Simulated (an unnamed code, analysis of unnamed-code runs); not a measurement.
# A hop of Zn in Zn3SbN3 (Cm), charge −2, part 3 of 4

Aim: the barrier of one jump in Zn3SbN3 (Cm) at charge −2: V_Zn hop (2.9 Å). The model is a cell of 56 host atoms with 1 Zn taken out; Zn is the atom that moves.

unnamed code; plane-wave PAW DFT, PBEsol; nudged elastic band between two relaxed defect structures at fixed charge in a uniform background.

So far: The structure; Relaxation of the start point, charge −2; Relaxation of the end point, charge −2.

**4. Nudged elastic band, charge −2**

5 movable images are laid between the ends on a pair-potential path, which keeps atoms from colliding in the first guess. Each image feels the true force across the path and a spring force along it. The highest image is set to climb to the top of the path.

This step: plane-wave PAW DFT, PBEsol; nudged elastic band between two relaxed defect structures at fixed charge in a uniform background.

Contents of qm2.neb/input.yaml:

```yaml
crystal:
  lattice:
    - [6.75971426, -6.53433939, 0.00612541]
    - [6.75971426, 6.53433939, 0.00612541]
    - [-6.39637934, 0.0, 9.04065438]
  atoms:
    - { symbol: Zn, position: [0.18055738, 0.17738619, 0.43863765] }
    - { symbol: Zn, position: [0.34677907, 0.1104843, 0.23328588] }
    - { symbol: Zn, position: [0.12727342, 0.34038368, 0.2424522] }
    - { symbol: Sb, position: [0.47765335, 0.47301527, 0.50415443] }
    - { symbol: "N", position: [0.02860489, 0.29154531, 0.34850139] }
    - { symbol: "N", position: [0.2974712, 0.02845009, 0.35079225] }
    - { symbol: "N", position: [0.15680676, 0.15159878, 0.09704189] }
    - { symbol: Zn, position: [0.17382438, 0.18080553, 0.94095928] }
    - { symbol: Zn, position: [0.33970692, 0.11757283, 0.73951125] }
    - { symbol: Zn, position: [0.12168014, 0.34387179, 0.73800714] }
    - { symbol: Sb, position: [0.47027884, 0.46844443, 1.0000871] }
    - { symbol: "N", position: [0.02971788, 0.30015682, 0.85031025] }
    - { symbol: "N", position: [0.28710386, 0.02825632, 0.84952614] }
    - { symbol: "N", position: [0.15179458, 0.15210439, 0.5928772] }
    - { symbol: Zn, position: [0.18035304, 0.67853955, 0.44244782] }
    - { symbol: Zn, position: [0.3433429, 0.62245513, 0.24277003] }
    - { symbol: Zn, position: [0.1244495, 0.84500231, 0.24228593] }
    - { symbol: Sb, position: [0.47213005, 0.97048851, 0.5051171] }
    - { symbol: "N", position: [0.02959963, 0.79357832, 0.35033428] }
    - { symbol: "N", position: [0.29490928, 0.52877154, 0.35188654] }
    - { symbol: "N", position: [0.15382411, 0.65439116, 0.09645886] }
    - { symbol: Zn, position: [0.17724577, 0.6789715, 0.94038998] }
    - { symbol: Zn, position: [0.34348437, 0.62884084, 0.74390458] }
    - { symbol: Zn, position: [0.1175815, 0.84130645, 0.74107024] }
    - { symbol: Sb, position: [0.46514556, 0.97077545, 1.0033112] }
    - { symbol: "N", position: [0.0268525, 0.79473007, 0.85304474] }
    - { symbol: "N", position: [0.29346554, 0.52860136, 0.85056171] }
    - { symbol: "N", position: [0.14960389, 0.65201315, 0.59456865] }
    - { symbol: Zn, position: [0.67648103, 0.17649735, 0.4369558] }
    - { symbol: Zn, position: [0.84097065, 0.11869259, 0.23439677] }
    - { symbol: Zn, position: [0.62167961, 0.34205112, 0.24125097] }
    - { symbol: Sb, position: [0.96966898, 0.46703924, 0.49999027] }
    - { symbol: "N", position: [0.52517945, 0.28906256, 0.34590484] }
    - { symbol: "N", position: [0.79313891, 0.0264413, 0.34699674] }
    - { symbol: "N", position: [0.6480386, 0.15198492, 0.0931034] }
    - { symbol: Zn, position: [0.67026162, 0.16179662, 0.92979703] }
    - { symbol: Zn, position: [0.84380392, 0.12630437, 0.74085087] }
    - { symbol: Zn, position: [0.62073426, 0.34362366, 0.74125046] }
    - { symbol: Sb, position: [0.97022026, 0.4730192, 1.0027881] }
    - { symbol: "N", position: [0.52475034, 0.28955792, 0.8475917] }
    - { symbol: "N", position: [0.80760713, 0.04576933, 0.85836278] }
    - { symbol: "N", position: [0.65302322, 0.15408206, 0.59400945] }
    - { symbol: Zn, position: [0.6797871, 0.67673336, 0.43906757] }
    - { symbol: Zn, position: [0.84516207, 0.61836794, 0.23828907] }
    - { symbol: Zn, position: [0.62088048, 0.84018951, 0.23963397] }
    - { symbol: Sb, position: [0.96964897, 0.97029599, 0.4996052] }
    - { symbol: "N", position: [0.52935399, 0.79424661, 0.35146665] }
    - { symbol: "N", position: [0.79615769, 0.52542841, 0.34706755] }
    - { symbol: "N", position: [0.65384887, 0.65008555, 0.09529427] }
    - { symbol: Zn, position: [0.67404459, 0.68543443, 0.93985544] }
    - { symbol: Zn, position: [0.83071452, 0.63701894, 0.74761701] }
    - { symbol: Sb, position: [0.96429241, 0.97621776, 0.99899829] }
    - { symbol: "N", position: [0.52306719, 0.79879831, 0.85886011] }
    - { symbol: "N", position: [0.79150293, 0.53204354, 0.85503894] }
    - { symbol: "N", position: [0.65761736, 0.63933416, 0.58509199] }
total_charge: -2
basis:
  ecutwfc: 420
  xc_grid: 2
hamiltonian:
  xc: pbesol
kpoints:
  mp_grid: { grid: [1, 1, 1], shift: [0.25, 0.25, 0.25] }
scf:
  occupations: { method: fixed }
  max_iter: 100
output:
  forces: true
neb:
  images: 5
  f_tol: 0.04
  climbing: true
  initial_path: idpp
  max_iterations: 45
  order_check: false
  final_atoms:
    - { symbol: Zn, position: [0.17811356, 0.17940283, 0.4384115] }
    - { symbol: Zn, position: [0.34154003, 0.12628109, 0.24235233] }
    - { symbol: Zn, position: [0.11199057, 0.34555072, 0.23368525] }
    - { symbol: Sb, position: [0.47385194, 0.47681399, 0.5041005] }
    - { symbol: "N", position: [0.02917822, 0.29627662, 0.3505816] }
    - { symbol: "N", position: [0.29252382, 0.02769833, 0.34845131] }
    - { symbol: "N", position: [0.15277947, 0.15593299, 0.09698955] }
    - { symbol: Zn, position: [0.18177799, 0.17278278, 0.94077082] }
    - { symbol: Zn, position: [0.34483409, 0.12051162, 0.73770488] }
    - { symbol: Zn, position: [0.11858187, 0.33887386, 0.73959756] }
    - { symbol: Sb, position: [0.46934832, 0.46934376, 1.00008971] }
    - { symbol: "N", position: [0.02923417, 0.28611095, 0.84957724] }
    - { symbol: "N", position: [0.30110239, 0.02866184, 0.85011184] }
    - { symbol: "N", position: [0.15301964, 0.15099984, 0.59287556] }
    - { symbol: Zn, position: [0.17752456, 0.6756509, 0.43714293] }
[... 2 lines left out ...]
    - { symbol: Sb, position: [0.46788356, 0.96868123, 0.49995021] }
[... 6 lines left out ...]
    - { symbol: Sb, position: [0.47388927, 0.96944148, 1.00287933] }
[... 6 lines left out ...]
    - { symbol: Sb, position: [0.97153368, 0.47106774, 0.50509914] }
[... 3 lines left out ...]
    - { symbol: Zn, position: [0.6798988, 0.17642688, 0.94041071] }
    - { symbol: Zn, position: [0.84211109, 0.11660256, 0.74090613] }
    - { symbol: Zn, position: [0.62960962, 0.34236564, 0.74360744] }
    - { symbol: Sb, position: [0.97167281, 0.46420934, 1.00331917] }
[... 1 line left out ...]
    - { symbol: "N", position: [0.7957355, 0.02613819, 0.85308572] }
    - { symbol: "N", position: [0.65284944, 0.14849995, 0.59436004] }
    - { symbol: Zn, position: [0.67783643, 0.67900572, 0.43931831] }
    - { symbol: Zn, position: [0.84107481, 0.62038441, 0.24008728] }
    - { symbol: Zn, position: [0.61917652, 0.84427905, 0.23830699] }
    - { symbol: Sb, position: [0.9712624, 0.96879201, 0.49967979] }
    - { symbol: "N", position: [0.52631879, 0.79515276, 0.34706523] }
    - { symbol: "N", position: [0.79525823, 0.5285716, 0.35173851] }
    - { symbol: "N", position: [0.65106503, 0.65292021, 0.09540666] }
    - { symbol: Zn, position: [0.68637088, 0.67289774, 0.93986442] }
    - { symbol: Zn, position: [0.63789871, 0.83010574, 0.74798971] }
    - { symbol: Sb, position: [0.97731686, 0.96352643, 0.9990864] }
    - { symbol: "N", position: [0.53310249, 0.79067552, 0.8553697] }
    - { symbol: "N", position: [0.79967087, 0.52205636, 0.85866409] }
    - { symbol: "N", position: [0.63949724, 0.65726277, 0.58500373] }
```

Run with:

```
dft run input.yaml --threads 32 --pin off --max-ram 84787MiB --backend cuda --events-out ev --progress --plain --runs-dir out --max-vram 78GiB
```

Numbers of over 12 decimals in the logs are rounded to 6 here.

The log of the run:

```text
[...]
Warning: neb: disabling space-group detection — the band's intermediate images generally break the endpoint symmetry, so the full k-mesh is solved, and no spatial operation symmetrises the density, except that a semilocal band can use its path's symmetry [...]
[...]
parallel-image band execution: 3 concurrent image workers
NEB image 0
[...]
Crystal: 55 atoms, lattice volume = 799.168 Å³
Basis set: ecut = 420 eV, 15649 PW (Γ), exchange–correlation on 128×128×150 points (8 copies of the dense FFT grid, shifted against one another)
Bands: 314, of which v1, the nominal top of the filled ones, is band 259 counted from 1 (258 counted from 0)
Symmetry: 1 space group operations
k-points: 1
[...]
SCF iter   1: F=—  HF=-135786.019292 eV  |F-HF|=—  |Δ(HF+E_count)|=         —  Δρ=2.59e-2  dr2=3.84e0  ethr=1.77e-3  ⟨swp⟩=5.0  Hψ=1050  notcnv=0  defer=53
[...]
SCF iter   2: F=—  HF=-135784.964621 eV  |F-HF|=—  |Δ(HF+E_count)|=    1.05e0  Δρ=4.53e-3  dr2=1.57e-1  ethr=7.41e-4  ⟨swp⟩=2.0  Hψ=536  notcnv=0  defer=52
[...]
SCF iter  13: F=-135784.792199 eV  HF=-135784.792199 eV  |F-HF|=1.69e-9  |Δ(HF+E_count)|=   1.29e-8  Δρ=8.27e-7  dr2=7.99e-9  ethr=1.93e-11  ⟨swp⟩=2.0  Hψ=1013  notcnv=0
SCF 1 converged in 13 iterations: F = -135784.792199 eV  dr2 = 7.99e-9
[...]
NSCF: frozen V_eff on 1 k-points
NEB image 6
[...]
SCF 2 converged in 13 iterations: F = -135784.792060 eV  dr2 = 8.04e-9
[...]
NEB end point (image 0): max|allowed force component| = 9.345e-3 eV/Å (the criterion of neb.relax_end_points is 1.000e-2)
NEB end point (image 6): max|allowed force component| = 1.925e-2 eV/Å (the criterion of neb.relax_end_points is 1.000e-2)
NEB image 1
[...]
SCF 3 converged in 13 iterations: F = -135784.367865 eV  dr2 = 7.95e-9
NEB image 2
[...]
SCF 4 converged in 13 iterations: F = -135783.662259 eV  dr2 = 9.54e-9
[...]
SCF 7 converged in 13 iterations: F = -135784.367290 eV  dr2 = 7.99e-9
[...]
SCF 10 converged in 10 iterations: F = -135783.840747 eV  dr2 = 6.86e-8
[...]
SCF 13 converged in 9 iterations: F = -135784.618471 eV  dr2 = 6.75e-8
[...]
SCF 16 converged in 10 iterations: F = -135784.177576 eV  dr2 = 1.98e-8
[...]
SCF 19 converged in 9 iterations: F = -135784.229573 eV  dr2 = 7.08e-8
[...]
SCF 22 converged in 8 iterations: F = -135784.645988 eV  dr2 = 5.93e-8
[...]
SCF 25 converged in 8 iterations: F = -135784.087264 eV  dr2 = 8.70e-8
[...]
SCF 28 converged in 8 iterations: F = -135784.652702 eV  dr2 = 8.54e-9
[...]
SCF 31 converged in 8 iterations: F = -135784.246685 eV  dr2 = 1.33e-8
[...]
SCF 34 converged in 8 iterations: F = -135784.240845 eV  dr2 = 3.79e-8
[...]
SCF 37 converged in 8 iterations: F = -135784.653245 eV  dr2 = 9.21e-9
[...]
SCF 40 converged in 9 iterations: F = -135784.127648 eV  dr2 = 3.92e-8
[...]
SCF 43 converged in 6 iterations: F = -135784.644880 eV  dr2 = 9.94e-8
[...]
SCF 46 converged in 8 iterations: F = -135784.230690 eV  dr2 = 1.98e-8
[...]
SCF 49 converged in 7 iterations: F = -135784.228980 eV  dr2 = 7.50e-8
[...]
SCF 52 converged in 6 iterations: F = -135784.646088 eV  dr2 = 4.68e-8
[...]
climbing-image geometry (image 3):
  cell:  # Å, volume = 799.1683 Å³
    - [6.75971426, -6.53433939, 0.00612541]
    - [6.75971426, 6.53433939, 0.00612541]
    - [-6.39637934, 0.0, 9.04065438]
  atoms:
    - { symbol: Zn, position: [0.179418, 0.178472, 0.443953] }
    - { symbol: Zn, position: [0.353341, 0.122732, 0.249043] }
    - { symbol: Zn, position: [0.123573, 0.352365, 0.248928] }
    - { symbol: Sb, position: [0.481771, 0.480938, 0.507662] }
    - { symbol: N, position: [0.031088, 0.295435, 0.354969] }
    - { symbol: N, position: [0.296388, 0.030143, 0.354992] }
    - { symbol: N, position: [0.168320, 0.167330, 0.109966] }
    - { symbol: Zn, position: [0.184828, 0.183842, 0.948319] }
    - { symbol: Zn, position: [0.338162, 0.114267, 0.739208] }
    - { symbol: Zn, position: [0.115237, 0.337255, 0.739219] }
    - { symbol: Sb, position: [0.467221, 0.466345, 0.996677] }
    - { symbol: N, position: [0.028664, 0.292180, 0.854751] }
    - { symbol: N, position: [0.293121, 0.027644, 0.854724] }
    - { symbol: N, position: [0.148559, 0.147632, 0.594645] }
    - { symbol: Zn, position: [0.179332, 0.680739, 0.445123] }
    - { symbol: Zn, position: [0.336982, 0.621284, 0.238599] }
    - { symbol: Zn, position: [0.122488, 0.844257, 0.241135] }
    - { symbol: Sb, position: [0.471270, 0.963546, 0.501896] }
    - { symbol: N, position: [0.027138, 0.791774, 0.348407] }
    - { symbol: N, position: [0.294865, 0.532917, 0.354010] }
    - { symbol: N, position: [0.147556, 0.652035, 0.092986] }
    - { symbol: Zn, position: [0.154138, 0.667222, 0.925944] }
    - { symbol: Zn, position: [0.339578, 0.625636, 0.743061] }
    - { symbol: Zn, position: [0.119647, 0.844392, 0.747243] }
    - { symbol: Sb, position: [0.471267, 0.963809, 1.002399] }
    - { symbol: N, position: [0.024070, 0.808004, 0.860867] }
    - { symbol: N, position: [0.284789, 0.523891, 0.846379] }
    - { symbol: N, position: [0.145861, 0.655471, 0.596980] }
    - { symbol: Zn, position: [0.681666, 0.178423, 0.445175] }
    - { symbol: Zn, position: [0.845191, 0.121569, 0.241159] }
    - { symbol: Zn, position: [0.622223, 0.336057, 0.238644] }
    - { symbol: Sb, position: [0.964562, 0.470338, 0.501908] }
    - { symbol: N, position: [0.533907, 0.294038, 0.354124] }
    - { symbol: N, position: [0.792690, 0.026238, 0.348429] }
    - { symbol: N, position: [0.652963, 0.146651, 0.093028] }
    - { symbol: Zn, position: [0.668171, 0.153359, 0.926053] }
    - { symbol: Zn, position: [0.845376, 0.118765, 0.747259] }
    - { symbol: Zn, position: [0.626553, 0.338558, 0.743085] }
    - { symbol: Sb, position: [0.964792, 0.470290, 1.002424] }
    - { symbol: N, position: [0.524750, 0.283874, 0.846398] }
    - { symbol: N, position: [0.809008, 0.023367, 0.861025] }
    - { symbol: N, position: [0.656395, 0.144874, 0.596992] }
    - { symbol: Zn, position: [0.671356, 0.670409, 0.412543] }
    - { symbol: Zn, position: [0.843100, 0.614760, 0.229974] }
    - { symbol: Zn, position: [0.615663, 0.842203, 0.229947] }
    - { symbol: Sb, position: [0.965775, 0.964855, 0.498044] }
    - { symbol: N, position: [0.520686, 0.794177, 0.338314] }
    - { symbol: N, position: [0.795130, 0.519762, 0.338366] }
    - { symbol: N, position: [0.649471, 0.648545, 0.088902] }
    - { symbol: Zn, position: [0.674139, 0.673146, 0.927943] }
    - { symbol: Zn, position: [0.782339, 0.781821, 0.749746] }
    - { symbol: Sb, position: [0.990319, 0.989342, 1.026363] }
    - { symbol: N, position: [0.524455, 0.791681, 0.851429] }
    - { symbol: N, position: [0.792611, 0.523383, 0.851437] }
    - { symbol: N, position: [0.646159, 0.645675, 0.563042] }
```

Wall time 18 s (1 × NVIDIA GB200 with 32 threads of Arm Neoverse V2, shared host); peak memory 2 GiB; 70 s of CPU time.

In the SCF lines HF is the Harris–Foulkes energy and dr2 the Hartree energy of the density residual, in eV; the loop may stop once dr2 is under the threshold and the program's other checks hold. Hψ counts applications of the Hamiltonian.

Images along the path:

```tsv
image	path (Å)	energy (eV)	Zn51: x, y, z (Å)
0	0.000	0.0000	5.139, -1.266, 6.768
1	0.592	0.1490	5.287, -0.947, 6.784
2	1.183	0.5632	5.563, -0.496, 6.794
3	1.775	0.6608	5.778, -0.003, 6.788
4	2.366	0.5611	5.560, 0.488, 6.795
5	2.957	0.1461	5.286, 0.939, 6.785
6	3.549	0.0001	5.139, 1.256, 6.771
```

Read from the output:

| Property | Result |
| --- | --- |
| free energy | -135784.1314 eV |
| barrier forward | 0.6608 eV |
| barrier backward | 0.6606 eV |
| end less start | 1.39e-4 eV |
| hop length | 2.522 Å |

Track of the atom that was set to move:

```tsv
image	x (Å)	y (Å)	z (Å)	nearest neighbour	distance (Å)
0	5.139	-1.266	6.768	N	1.868
1	5.287	-0.947	6.784	N	1.854
2	5.563	-0.496	6.794	N	1.814
3	5.778	-0.003	6.788	N	1.809
4	5.56	0.488	6.795	N	1.814
5	5.286	0.939	6.785	N	1.855
6	5.139	1.256	6.771	N	1.867
```

The band met its tolerance of 0.04 eV/Å after 10 iterations, with image 3 on top (the start counts as 0). Zn51, which moves farthest between the ends, has 3 N at 1.87 to 1.98 Å nearest at the start and 3 N at 1.81 to 2.05 Å at the top.

**5. Single point at the start point, PBEsol, denser k-mesh**

Three single points on a mesh of more k-points (start, top, end) test the sampling. The start is shown; top and end are run alike.

This step: plane-wave PAW DFT, PBEsol; single point of a defect supercell on a structure of the PBEsol path.

Contents of qm2.start.mesh/input.yaml:

```yaml
crystal:
  lattice:
    - [6.75971426, -6.53433939, 0.00612541]
    - [6.75971426, 6.53433939, 0.00612541]
    - [-6.39637934, 0.0, 9.04065438]
  atoms:
    - { symbol: Zn, position: [0.18055738, 0.17738619, 0.43863765] }
    - { symbol: Zn, position: [0.34677907, 0.1104843, 0.23328588] }
    - { symbol: Zn, position: [0.12727342, 0.34038368, 0.2424522] }
    - { symbol: Sb, position: [0.47765335, 0.47301527, 0.50415443] }
    - { symbol: "N", position: [0.02860489, 0.29154531, 0.34850139] }
    - { symbol: "N", position: [0.2974712, 0.02845009, 0.35079225] }
    - { symbol: "N", position: [0.15680676, 0.15159878, 0.09704189] }
    - { symbol: Zn, position: [0.17382438, 0.18080553, 0.94095928] }
    - { symbol: Zn, position: [0.33970692, 0.11757283, 0.73951125] }
    - { symbol: Zn, position: [0.12168014, 0.34387179, 0.73800714] }
    - { symbol: Sb, position: [0.47027884, 0.46844443, 1.0000871] }
    - { symbol: "N", position: [0.02971788, 0.30015682, 0.85031025] }
    - { symbol: "N", position: [0.28710386, 0.02825632, 0.84952614] }
    - { symbol: "N", position: [0.15179458, 0.15210439, 0.5928772] }
    - { symbol: Zn, position: [0.18035304, 0.67853955, 0.44244782] }
    - { symbol: Zn, position: [0.3433429, 0.62245513, 0.24277003] }
    - { symbol: Zn, position: [0.1244495, 0.84500231, 0.24228593] }
    - { symbol: Sb, position: [0.47213005, 0.97048851, 0.5051171] }
    - { symbol: "N", position: [0.02959963, 0.79357832, 0.35033428] }
    - { symbol: "N", position: [0.29490928, 0.52877154, 0.35188654] }
    - { symbol: "N", position: [0.15382411, 0.65439116, 0.09645886] }
    - { symbol: Zn, position: [0.17724577, 0.6789715, 0.94038998] }
    - { symbol: Zn, position: [0.34348437, 0.62884084, 0.74390458] }
    - { symbol: Zn, position: [0.1175815, 0.84130645, 0.74107024] }
    - { symbol: Sb, position: [0.46514556, 0.97077545, 1.0033112] }
    - { symbol: "N", position: [0.0268525, 0.79473007, 0.85304474] }
    - { symbol: "N", position: [0.29346554, 0.52860136, 0.85056171] }
    - { symbol: "N", position: [0.14960389, 0.65201315, 0.59456865] }
    - { symbol: Zn, position: [0.67648103, 0.17649735, 0.4369558] }
    - { symbol: Zn, position: [0.84097065, 0.11869259, 0.23439677] }
    - { symbol: Zn, position: [0.62167961, 0.34205112, 0.24125097] }
    - { symbol: Sb, position: [0.96966898, 0.46703924, 0.49999027] }
    - { symbol: "N", position: [0.52517945, 0.28906256, 0.34590484] }
    - { symbol: "N", position: [0.79313891, 0.0264413, 0.34699674] }
    - { symbol: "N", position: [0.6480386, 0.15198492, 0.0931034] }
    - { symbol: Zn, position: [0.67026162, 0.16179662, 0.92979703] }
    - { symbol: Zn, position: [0.84380392, 0.12630437, 0.74085087] }
    - { symbol: Zn, position: [0.62073426, 0.34362366, 0.74125046] }
    - { symbol: Sb, position: [0.97022026, 0.4730192, 1.0027881] }
    - { symbol: "N", position: [0.52475034, 0.28955792, 0.8475917] }
    - { symbol: "N", position: [0.80760713, 0.04576933, 0.85836278] }
    - { symbol: "N", position: [0.65302322, 0.15408206, 0.59400945] }
    - { symbol: Zn, position: [0.6797871, 0.67673336, 0.43906757] }
    - { symbol: Zn, position: [0.84516207, 0.61836794, 0.23828907] }
    - { symbol: Zn, position: [0.62088048, 0.84018951, 0.23963397] }
    - { symbol: Sb, position: [0.96964897, 0.97029599, 0.4996052] }
    - { symbol: "N", position: [0.52935399, 0.79424661, 0.35146665] }
    - { symbol: "N", position: [0.79615769, 0.52542841, 0.34706755] }
    - { symbol: "N", position: [0.65384887, 0.65008555, 0.09529427] }
    - { symbol: Zn, position: [0.67404459, 0.68543443, 0.93985544] }
    - { symbol: Zn, position: [0.83071452, 0.63701894, 0.74761701] }
    - { symbol: Sb, position: [0.96429241, 0.97621776, 0.99899829] }
    - { symbol: "N", position: [0.52306719, 0.79879831, 0.85886011] }
    - { symbol: "N", position: [0.79150293, 0.53204354, 0.85503894] }
    - { symbol: "N", position: [0.65761736, 0.63933416, 0.58509199] }
total_charge: -2
basis:
  ecutwfc: 420
  xc_grid: 2
hamiltonian:
  xc: pbesol
kpoints:
  mp_grid: { grid: [2, 2, 2], shift: [0.5, 0.5, 0.5] }
scf:
  occupations: { method: fixed }
  max_iter: 100
output:
  forces: true
  eigenvalues: true
checkpoint:
  write: "../qm2.start.mesh.run"
  compress: false
  write_wavefunctions: false
  write_every: 100000
```

The log of the run:

```text
[...]
Crystal: 55 atoms, lattice volume = 799.168 Å³
Basis set: ecut = 420 eV, 15649 PW (Γ), exchange–correlation on 128×128×150 points (8 copies of the dense FFT grid, shifted against one another)
Bands: 314, of which v1, the nominal top of the filled ones, is band 259 counted from 1 (258 counted from 0)
Symmetry: 1 space group operations
[...]
k-points: 4 of 8 (time reversal used)
[...]
SCF iter   1: F=—  HF=-135786.511199 eV  |F-HF|=—  |Δ(HF+E_count)|=         —  Δρ=2.62e-2  dr2=3.96e0  ethr=1.77e-3  ⟨swp⟩=4.8  Hψ=4488  notcnv=0  defer=192
[...]
SCF iter   3: F=—  HF=-135785.276652 eV  |F-HF|=—  |Δ(HF+E_count)|=   1.49e-1  Δρ=3.78e-3  dr2=1.22e-1  ethr=2.98e-5  ⟨swp⟩=2.2  Hψ=1865  notcnv=0  defer=156
automatic band count: iteration 3 solves 300 bands in place of 314: the levels show a gap, and the empty bands left out lie too high to hold charge; the band table lists the bands solved (type scf.n_extra_bands for more)
SCF iter   4: F=—  HF=-135785.253968 eV  |F-HF|=—  |Δ(HF+E_count)|=   2.27e-2  Δρ=1.54e-3  dr2=3.26e-2  ethr=2.36e-5  ⟨swp⟩=2.0  Hψ=1827  notcnv=0  defer=156
[...]
SCF iter   8: F=—  HF=-135785.250088 eV  |F-HF|=—  |Δ(HF+E_count)|=   3.15e-6  Δρ=6.16e-5  dr2=4.68e-5  ethr=3.43e-8  ⟨swp⟩=2.0  Hψ=1915  notcnv=0  defer=136
[...]
SCF 1 converged in 13 iterations: F = -135785.252511 eV  dr2 = 7.36e-9
[...]
SCF converged after 13 iterations
[...]
```

Wall time 2.1 s (1 × NVIDIA GB200 with 32 threads); peak memory 1.2 GiB; 5.7 s of CPU time.

Numbers from this step:

| Item | Value |
| --- | --- |
| free energy | -135785.2525 eV |

(Part 3 of 4 ends here.)

[Logs are printed without paths, hosts, clocks, repeated set-up lines and the standing remarks that a program may print on its own settings, such as how far it seeks lower states.]

[Hosts, paths, dates, database ids (printed as entryN), source tags and the programs' standing remarks are cut or masked in the printed files.]
